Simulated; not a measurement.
# WTe2/WTe2 (bilayer of trigonal-prismatic sheets, stacked parallel): band gap by G0W0 on PBE, part 2 of 2

Wanted: the gap of WTe2/WTe2 (bilayer of trigonal-prismatic sheets, stacked parallel) with a many-body correction, and the time that it takes.

PBE, then G0W0 on it, plane waves, PAW. Known limits of the many-body steps: finite bands, screening cutoff and k mesh; no spin-orbit coupling in G0W0.

So far. Step 2 (Relaxing the structure): The program's warnings for this run: relaxed geometry near dispersion switch; xc potential rough in thin density. Step 3 (Bands along the symmetry lines): Over mesh and path the gap is 1.044 eV, from k = (0.333, 0.333, 0.000) to k = (0.200, 0.200, 0.000). The least direct gap found is 1.106 eV, at k = (0.333, 0.333, 0.000). On the 6×6×1 mesh alone the same run gives 1.106 eV, so that mesh misses an edge of PBE: 1.106 − 1.044 = +0.062 eV.

## Step 4: G0W0 on the 6×6×1 mesh

G0W0 replaces the xc potential by a self-energy built once from the orbitals of the start. Levels are corrected in the window of bands that the input names, at points of the mesh.

This step: G0W0 on PBE, plane waves, PAW; PAW set soft_1.

Contents of input.yaml:

```yaml
crystal:
  lattice:
    - [3.5092395537, 0.0, 0.0]
    - [-1.7546197768, 3.0390906015, 0.0]
    - [0.0, 0.0, 44.3]
  atoms:
    - { symbol: W, position: [0.3333333333, 0.6666666667, 0.4221862876] }
    - { symbol: Te, position: [0.6666666667, 0.3333333333, 0.4633510253] }
    - { symbol: Te, position: [0.6666666667, 0.3333333333, 0.3810605692] }
    - { symbol: W, position: [0.0, 0.0, 0.5777675803] }
    - { symbol: Te, position: [0.3333333333, 0.6666666667, 0.6189394308] }
    - { symbol: Te, position: [0.3333333333, 0.6666666667, 0.536686501] }
  periodic: [true, true, false]
kpoints:
  mp_grid: { grid: [6, 6, 1] }
hamiltonian:
  xc: pbe
  pseudopotentials: { kind: paw, paw: { folder: soft_1 } }
scf:
  occupations: { method: fixed }
  convergence: { dr2_threshold: 1.0e-10 }
gw:
  n_empty_bands: 696
  ecut_chi: 75.0
  qp_bands: [v2, c2]
  qp_kpoints: band_edges
  screening: { model: contour_deformation }
```

Run with:

```
$ dft run input.yaml --threads 8 --pin off --max-ram 17510MiB --backend cpu --events-out ev --progress --plain --runs-dir out
```

Numbers of over 12 decimals in the logs are rounded to 6 here.

Output:

```text
[...]
Crystal: 6 atoms, lattice volume = 472.455 Å³
Basis set: ecut = 420 eV, 9179 PW (Γ)
Bands: 56, of which v1, the nominal top of the filled ones, is band 46 counted from 1 (45 counted from 0)
Symmetry: 6 space group operations
[...]
k-points: 7 of 36 (time reversal used)
[...]
SCF iter   1: F=—  HF=-48693.129483 eV  |F-HF|=—  |Δ(HF+E_count)|=         —  Δρ=1.66e-2  dr2=4.68e0  ethr=3.10e-3  ⟨swp⟩=6.9  Hψ=1792  notcnv=0  defer=51
[...]
SCF iter  16: F=-48692.342287 eV  HF=-48692.342287 eV  |F-HF|=7.28e-12  |Δ(HF+E_count)|=  2.18e-10  Δρ=3.41e-8  dr2=1.69e-11  ethr=1.00e-12  ⟨swp⟩=22.0  Hψ=2424  notcnv=0
SCF 1 converged in 16 iterations: F = -48692.342287 eV  dr2 = 1.69e-11
[...]
G₀W₀ screening: q 1/7
[... further progress lines ...]
SCF converged after 16 iterations
Free energy (F): -48692.342287 eV
[...]
Internal energy: -48692.342287 eV  (E = F + TS)
E sigma→0 (E₀):  -48692.342287 eV
Fermi energy:    -4.597190 eV
[...]
--- Band table (eV; the first three rows and the last of 7) ---
  k-point 0: bands = [... 42 lower, -5.4618, -5.4618, -5.4341, -4.6077, -1.5840 (-1.5840°), -1.5840 (-1.5840°), -1.4352 (-1.4352°), -1.4352 (-1.4352°), ... 6 higher]
  k-point 1: bands = [... 42 lower, -5.8924, -5.5832, -5.4306, -4.9811, -2.7121, -2.4849, -2.2833, -2.0678, ... 6 higher]
  k-point 2: bands = [... 42 lower, -5.9075, -5.7533, -5.4748, -5.3488, -3.1697, -2.8242, -2.7643, -2.6087, ... 6 higher]
  k-point 6: bands = [... 42 lower, -6.7131, -6.5796, -4.7010, -4.5972, -3.4907, -3.4205, -2.7849, -2.6623, ... 6 higher]
  ° read free of the cell's end (the report's vacuum.weakly_bound_levels)
--- G₀W₀: contour deformation, 7 samples at zero and on the imaginary axis and 1 off it, 36 q-points, 696 empty bands' worth ---
  eigenvalues of the whole cell's RPA ε∞ on this k-mesh (on a slab, of 1 + 4πα/V) = 1.2791, 6.8803, 6.8803; static W/v taken at q = 0 is 0.291875
  gw.qp_kpoints: band_edges: 7 of 7 stored k-points solved, in 1 pass; an edge of the gap read off the rows below is read off those points alone
    ik  band        ε_KS         Σx   Σc(E_QP)       V_xc       Z   E_QP_lin       E_QP  E_QP is
     0    45     -5.4341   -17.4384     0.9759   -16.3151  0.7122    -5.5825    -5.5815  root
     0    46     -4.6077   -18.1368     0.5260   -17.5363  0.7304    -4.6823    -4.6822  root
     0    47     -1.5840   -12.6439    -3.7765   -16.7527  0.7263    -1.2466    -1.2517  root
     0    48     -1.5840   -12.6439    -3.7765   -16.7527  0.7263    -1.2466    -1.2517  root
     1    45     -5.4306   -17.6941     1.0226   -16.5242  0.7154    -5.5786    -5.5779  root
     1    46     -4.9811   -17.9168     0.8010   -17.0025  0.7300    -5.0947    -5.0944  root
     1    47     -2.7121   -12.4141    -3.6323   -16.3166  0.7288    -2.4390    -2.4418  root
     1    48     -2.4849   -12.5361    -3.6926   -16.5343  0.7245    -2.1751    -2.1793  root
     2    45     -5.4748   -17.7045     1.2627   -16.2357  0.7282    -5.6823    -5.6809  root
     2    46     -5.3488   -17.8594     1.1968   -16.4762  0.7288    -5.5364    -5.5352  root
     2    47     -3.1697   -13.3452    -3.7232   -17.3696  0.7216    -2.8653    -2.8686  root
     2    48     -2.8242   -13.3585    -3.8562   -17.5382  0.7156    -2.4964    -2.5008  root
     3    45     -5.2161   -16.6080     1.2034   -15.1279  0.7425    -5.4955    -5.4929  root
     3    46     -5.0143   -16.7897     1.1248   -15.4147  0.7450    -5.2666    -5.2646  root
     3    47     -2.8393   -15.9664    -4.1351   -20.5254  0.6978    -2.4075    -2.4155  root
     3    48     -2.7643   -15.9365    -4.1375   -20.4976  0.6978    -2.3326    -2.3407  root
     4    45     -5.2755   -18.5483     0.9786   -17.4701  0.7165    -5.3753    -5.3750  root
     4    46     -5.2359   -18.6131     0.9836   -17.5377  0.7138    -5.3279    -5.3277  root
     4    47     -3.4590   -12.7839    -3.3429   -16.3815  0.7327    -3.2023    -3.2042  root
     4    48     -3.1551   -12.9900    -3.4970   -16.7840  0.7275    -2.8551    -2.8581  root
     5    45     -5.1053   -17.2944     0.7052   -16.4558  0.7211    -5.2392    -5.2387  root
     5    46     -4.9921   -17.4511     0.6820   -16.6473  0.7217    -5.1143    -5.1138  root
     5    47     -3.1582   -13.8924    -3.6331   -17.8285  0.7196    -2.8520    -2.8552  root
     5    48     -2.8094   -14.6604    -3.8882   -18.8966  0.7068    -2.4562    -2.4614  root
     6    45     -4.7010   -17.4815     0.3147   -17.0785  0.7192    -4.7895    -4.7893  root
     6    46     -4.5972   -17.6218     0.2874   -17.2592  0.7192    -4.6725    -4.6723  root
     6    47     -3.4907   -14.8287    -3.6766   -18.8768  0.7128    -3.1145    -3.1192  root
     6    48     -3.4205   -14.8613    -3.6515   -18.8847  0.7128    -3.0440    -3.0486  root
```

Wall time 8.8 min (8 threads of Intel Xeon at 2.80GHz (Skylake/Cascade Lake), shared host); peak memory 15 GiB; 62 min of CPU time.

This step gave:

| Property | Result |
| --- | --- |
| bands summed | 742 |
| plane waves in the screening matrix | 753 |
| q-points in the mesh | 36 |
| G0W0 gap over the corrected points | 1.468 eV |
| k of the valence top | 0.3333, 0.3333, 0 |
| k of the conduction bottom | 0.1667, 0.1667, 0 |
| starting gap on the mesh | 1.107 eV |
| Z at the valence top | 0.7192 |
| Z at the conduction bottom | 0.7327 |
| least direct G0W0 gap over the corrected points | 1.553 eV |

Over all 7 irreducible mesh points the G0W0 gap is 1.468 eV, from k = (0.333, 0.333, 0.000) to k = (0.167, 0.167, 0.000). The PBE gap of this run on the mesh is 1.107 eV. Other states bound it: the two that bound the G0W0 gap lie 1.138 eV apart in PBE, so state for state the correction is 1.468 − 1.138 = +0.330 eV, while gap against gap it is 1.468 − 1.107 = +0.361 eV.

Labels follow the order of the start: v1 is the top filled band, c1 the lowest empty one; levels that stay degenerate share a row, the window can cut a multiplet, doubted levels are not marked in this list, bands outside the window were not corrected, and the list may be a part of the corrected levels. Levels before and after the correction, in eV, zero at the valence-band top of each column:

```csv
,conduction bottom,valence top
Kohn-Sham,1.11,0.00
G0W0,1.47,0.00
```

```
                        level  occupation  energy (eV)
Kohn-Sham  (0.167 0.167 0) v2           2       -0.678
Kohn-Sham  (0.167 0.167 0) v1           2       -0.639
Kohn-Sham  (0.167 0.167 0) c1           0        1.138
Kohn-Sham  (0.167 0.167 0) c2           0        1.442
Kohn-Sham  (0.333 0.333 0) v2           2       -0.104
Kohn-Sham  (0.333 0.333 0) v1           2        0.000
Kohn-Sham  (0.333 0.333 0) c1           0        1.107
Kohn-Sham  (0.333 0.333 0) c2           0        1.177
     G0W0  (0.167 0.167 0) v2           2       -0.703
     G0W0  (0.167 0.167 0) v1           2       -0.655
     G0W0  (0.167 0.167 0) c1           0        1.468
     G0W0  (0.167 0.167 0) c2           0        1.814
     G0W0  (0.333 0.333 0) v2           2       -0.117
     G0W0  (0.333 0.333 0) v1           2        0.000
     G0W0  (0.333 0.333 0) c1           0        1.553
     G0W0  (0.333 0.333 0) c2           0        1.624
```

The parts of the quasiparticle energy for the two states that bound the G0W0 gap, in eV on the run's own scale (QP = start + Σx + Σc − Vxc, with Σc at the quasiparticle energy):

```csv
edge,k,band,start,Σx,Σc,Vxc,Z,QP
valence top,"(0.333, 0.333, 0.000)",46,−4.597,−17.622,0.287,−17.259,0.719,−4.672
conduction bottom,"(0.167, 0.167, 0.000)",47,−3.459,−12.784,−3.343,−16.381,0.733,−3.204
```

## Step 5: Spin-orbit coupling

This run has two-component orbitals with spin-orbit coupling.

This step: DFT, PBE with spin-orbit coupling, plane waves, PAW; PAW set soft_1.

Changes to input.yaml since step 4:

```diff
@@ -15,13 +15,25 @@
   mp_grid: { grid: [6, 6, 1] }
+  band_path:
+    path:
+      - [0.0, 0.0, 0.0]
+      - [0.5, 0.0, 0.0]
+      - [0.3333333333, 0.3333333333, 0.0]
+      - [0.2, 0.2, 0.0]
+    npoints: 1
 hamiltonian:
   xc: pbe
-  pseudopotentials: { kind: paw, paw: { folder: soft_1 } }
+  pseudopotentials: { kind: paw_fr, paw: { folder: soft_1 } }
 scf:
-  occupations: { method: fixed }
-  convergence: { dr2_threshold: 1.0e-10 }
-gw:
-  n_empty_bands: 696
-  ecut_chi: 75.0
-  qp_bands: [v2, c2]
-  qp_kpoints: band_edges
-  screening: { model: contour_deformation }
+  occupations: { method: fermi_dirac, width: 0.02 }
+  n_extra_bands: 12
+magnetization:
+  noncollinear: true
+  spin_orbit: true
+output:
+  eigenvalues: true
+  forces: true
+  stress: true
+  write_density: true
+  write_potential: true
+  elf: true
+  volumetric_format: npy
```

Output:

```text
[...]
non-collinear run that drives no moment, with spin-orbit: no starting moment large enough to seed its density (crystal.atoms[].spin), no starting occupations that ask for one, no magnetisation constraint and no magnetic field, so the semilocal B_xc is pinned to zero
Crystal: 6 atoms, lattice volume = 472.455 Å³
Basis set: ecut = 420 eV, 9179 PW (Γ), exchange–correlation on 48×48×600 points (8 copies of the dense FFT grid, shifted against one another)
Bands: 104, of which v1, the nominal top of the filled ones, is band 92 counted from 1 (91 counted from 0)
Symmetry: 6 space group operations + 6 with time reversal
[...]
k-points: 7 of 36 (time reversal used)
Projection manifold: j_resolved (fully-relativistic pseudo-atomic orbitals)
[...]
SCF iter   1: F=—  HF=-48753.207286 eV  |F-HF|=—  |Δ(HF+E_count)|=         —  Δρ=1.65e-2  dr2=4.40e0  dr2_m=0.00e0 (ungated)  ethr=3.10e-3  |M|=0.00e0 ∫|m|=0.00e0 μB  |m|>n=0.0e0 m-floor=0.0e0 τ_xc=0.0e0  β_m=0.30  ⟨swp⟩=11.6  Hψ=4726  notcnv=0
[...]
spin=Noncollinear: Resta preconditioning applied to the charge; magnetization (m_x, m_y, m_z) channels mix plain (no charge-response kernel on spin).
SCF iter   2: F=—  HF=-48752.625381 eV  |F-HF|=—  |Δ(HF+E_count)|=   5.82e-1  Δρ=1.21e-2  dr2=8.58e-1  dr2_m=0.00e0 (ungated)  ethr=3.10e-3  |M|=0.00e0 ∫|m|=0.00e0 μB  |m|>n=0.0e0 m-floor=0.0e0 τ_xc=0.0e0  β_m=0.39  ⟨swp⟩=3.1  Hψ=1137  notcnv=0  defer=36
[...]
site 1: m = (+0.0000, +0.0000, +0.0000) μB, |m| = 0.0000 μB  (R = 1.12 Å)
  site 2: m = (+0.0000, +0.0000, +0.0000) μB, |m| = 0.0000 μB  (R = 1.12 Å)
  site 3: m = (+0.0000, +0.0000, +0.0000) μB, |m| = 0.0000 μB  (R = 1.12 Å)
  site 4: m = (+0.0000, +0.0000, +0.0000) μB, |m| = 0.0000 μB  (R = 1.12 Å)
  site 5: m = (+0.0000, +0.0000, +0.0000) μB, |m| = 0.0000 μB  (R = 1.12 Å)
Free energy (F): -48752.427162 eV
[...]
Internal energy: -48752.427162 eV  (E = F + TS)
E sigma→0 (E₀):  -48752.427162 eV
Fermi energy:    -3.932072 eV
[...]
--- Forces (eV/Å), atoms counted from 1 ---
  atom   1  W      0.00000000    -0.00000000    -0.07229300
  atom   2  Te     0.00000000     0.00000000     0.01321680
  atom   3  Te    -0.00000000     0.00000000    -0.17759344
  atom   4  W      0.00000000    -0.00000000     0.06893279
  atom   5  Te     0.00000000     0.00000000     0.17963343
  atom   6  Te    -0.00000000     0.00000000    -0.01193404
  max |Σ_I F_I| component: 3.75e-5 eV/Å
--- 2D stress c σ (N/m, compression-positive) ---
        4.358718       0.000000       0.000000
        0.000000       4.358718       0.000000
        0.000000       0.000000       0.000000
  P = ½ c Tr σ = 4.3587 N/m
--- Band table (eV; the first three rows and the last of 7) ---
  k-point 0: bands = [... 88 lower, -5.2037, -5.2037, -4.4981, -4.4981, -1.9232 (-1.9232°), -1.9232 (-1.9232°), -1.7863 (-1.7863°), -1.7863 (-1.7863°), ... 8 higher]
  k-point 1: bands = [... 88 lower, -5.3108, -5.2795, -4.9119, -4.8918, -2.6950, -2.6803, -2.4842, -2.4675, ... 8 higher]
  k-point 2: bands = [... 88 lower, -5.3832, -5.3563, -5.2534, -5.2261, -3.1565, -3.1319, -2.8658, -2.8486, ... 8 higher]
  k-point 6: bands = [... 88 lower, -4.9043, -4.7993, -4.4296, -4.3197, -3.5430, -3.4744, -3.4653, -3.4026, ... 8 higher]
  ° read free of the cell's end (the report's vacuum.weakly_bound_levels)
[key lines of the parts left out:]
SCF converged after 14 iterations
Magnetization: |M| = 0.0000 μB,  M = (+0.0000, +0.0000, +0.0000) μB
```

Run time: 31 s. Hardware: 8 threads; peak memory 4.7 GiB.

This step gave:

```yaml
gap: 0.6969 eV
valence_top_at: K
conduction_bottom_at: k = (0.200, 0.200, 0.000)
least_direct_gap: 0.7767 eV
cell_height: 44.3 Å
thickness_between_outer_atoms: 10.54 Å
ionisation_potential_top_face: 4.360 eV
electron_affinity_top_face: 3.663 eV
```

Over mesh and listed points the gap is 0.697 eV, from k = (0.333, 0.333, 0.000) to k = (0.200, 0.200, 0.000). The least direct gap found is 0.777 eV, at k = (0.333, 0.333, 0.000). On the 6×6×1 mesh alone the same run gives 0.777 eV, so that mesh misses an edge of PBE+SOC: 0.777 − 0.697 = +0.080 eV. PBE+SOC against PBE: 0.697 − 1.044 = −0.347 eV, with the same mesh, set of files (read in its fully relativistic form for the spin-orbit run) and cutoff, and both edges at the same k points. The spin-orbit run sees mesh and listed points alone, so its gap is an upper bound: the coupling can move an edge off these points, the more so as this crystal has no centre of inversion, and the change over the zone, its sign included where it is small, is not known. The program's warnings for this run: xc potential rough in thin density.

## Step 6: Side by side

Each gap is the least one over the points named; times are wall times on shared hosts, not benchmarks. A G0W0 time includes the run's own self-consistent start. Runs with listed points see these and the mesh alone, so an edge that moves elsewhere is missed. Rows marked * are further runs, not shown as steps, whose inputs differ from the G0W0 step on the same start in the columns given; solver thresholds can differ too.

```
    level   mesh       files, cutoff  bands summed, screening                         points  gap (eV)            valence top      conduction bottom  least direct gap (eV)     time
      PBE  6×6×1  soft_1 PAW, 420 eV                        -                  mesh and path     1.044  (0.333, 0.333, 0.000)  (0.200, 0.200, 0.000)                  1.106      9 s
  PBE+SOC  6×6×1  soft_1 PAW, 420 eV                        -         mesh and listed points     0.697  (0.333, 0.333, 0.000)  (0.200, 0.200, 0.000)                  0.777     31 s
G0W0@PBE*  6×6×1  soft_1 PAW, 420 eV               327, 41 eV  all 7 irreducible mesh points     1.417                      Γ  (0.167, 0.167, 0.000)                  1.567     91 s
 G0W0@PBE  6×6×1  soft_1 PAW, 420 eV               742, 75 eV  all 7 irreducible mesh points     1.468  (0.333, 0.333, 0.000)  (0.167, 0.167, 0.000)                  1.553  8.8 min
```

## Step 7: Outcome

| Item | Value |
| --- | --- |
| PBE gap over mesh and path | 1.044 eV, from k = (0.333, 0.333, 0.000) to k = (0.200, 0.200, 0.000) |
| G0W0@PBE gap over all 7 irreducible mesh points | 1.468 eV, from k = (0.333, 0.333, 0.000) to k = (0.167, 0.167, 0.000) |
| PBE+SOC gap over mesh and listed points | 0.697 eV |
| GW settings | 6×6×1 mesh, 696 empty bands, screening to 75 eV, PAW set soft_1 files |
| known limits | finite bands, screening cutoff and k mesh; no spin-orbit coupling in G0W0 |

**Reading.** Over all 7 irreducible mesh points the G0W0 gap is 1.468 eV, from k = (0.333, 0.333, 0.000) to k = (0.167, 0.167, 0.000). The PBE gap of this run on the mesh is 1.107 eV. Other states bound it: the two that bound the G0W0 gap lie 1.138 eV apart in PBE, so state for state the correction is 1.468 − 1.138 = +0.330 eV, while gap against gap it is 1.468 − 1.107 = +0.361 eV. The valence state moves by −4.672 − (−4.597) = −0.075 eV and the conduction state by −3.204 − (−3.459) = +0.255 eV, on the run's own scale; how far single levels stand from their limit in bands is not shown. Over mesh and path, PBE puts the conduction bottom at k = (0.200, 0.200, 0.000), where no G0W0 correction was computed. The G0W0 gap over the whole zone is therefore not known from this run; at its settings it can only be equal to or under the 1.468 eV found, and no correction is carried over from another point. For the start itself the gap is 1.044 eV over mesh and path and 1.107 eV on the mesh of the G0W0 run. From 327 bands and 41 eV to 742 bands and 75 eV the gap moves by 1.468 − 1.417 = +0.051 eV; bands and screening cutoff rise together, so their parts are not told apart. The states that bound the gap change along the series, so no limit is drawn and it is not known. PBE+SOC against PBE: 0.697 − 1.044 = −0.347 eV, with the same mesh, set of files (read in its fully relativistic form for the spin-orbit run) and cutoff, and both edges at the same k points. The spin-orbit run sees mesh and listed points alone, so its gap is an upper bound: the coupling can move an edge off these points, the more so as this crystal has no centre of inversion, and the change over the zone, its sign included where it is small, is not known. What spin-orbit coupling does to the G0W0 levels was not computed, so no sum with the G0W0 gap is formed. The G0W0 runs are scalar-relativistic. No pair of G0W0 runs that differ in the mesh alone is shown (6×6×1 is a supercell whose nearest images lie 21 Å apart), so the error from the mesh is not known here. G0W0 is shown with one set of atomic data (soft_1 PAW), so the error from the files is not known here.

[Paths, hosts, dates, memory and timing lines, banners, echoed tables and standing remarks are left out of the program output.]

[Logs are printed without paths, hosts, clocks, repeated set-up lines and the standing remarks that a program may print on its own settings, such as how far it seeks lower states.]

[Runs of the session that timed out or met a known fault of the program may be left out.]

[Cells called generated may have been cut or substituted from an entry of the Crystallography Open Database or the Materials Project.]

[Hosts, paths, dates, database ids (printed as entryN), source tags and the programs' standing remarks are cut or masked in the printed files.]
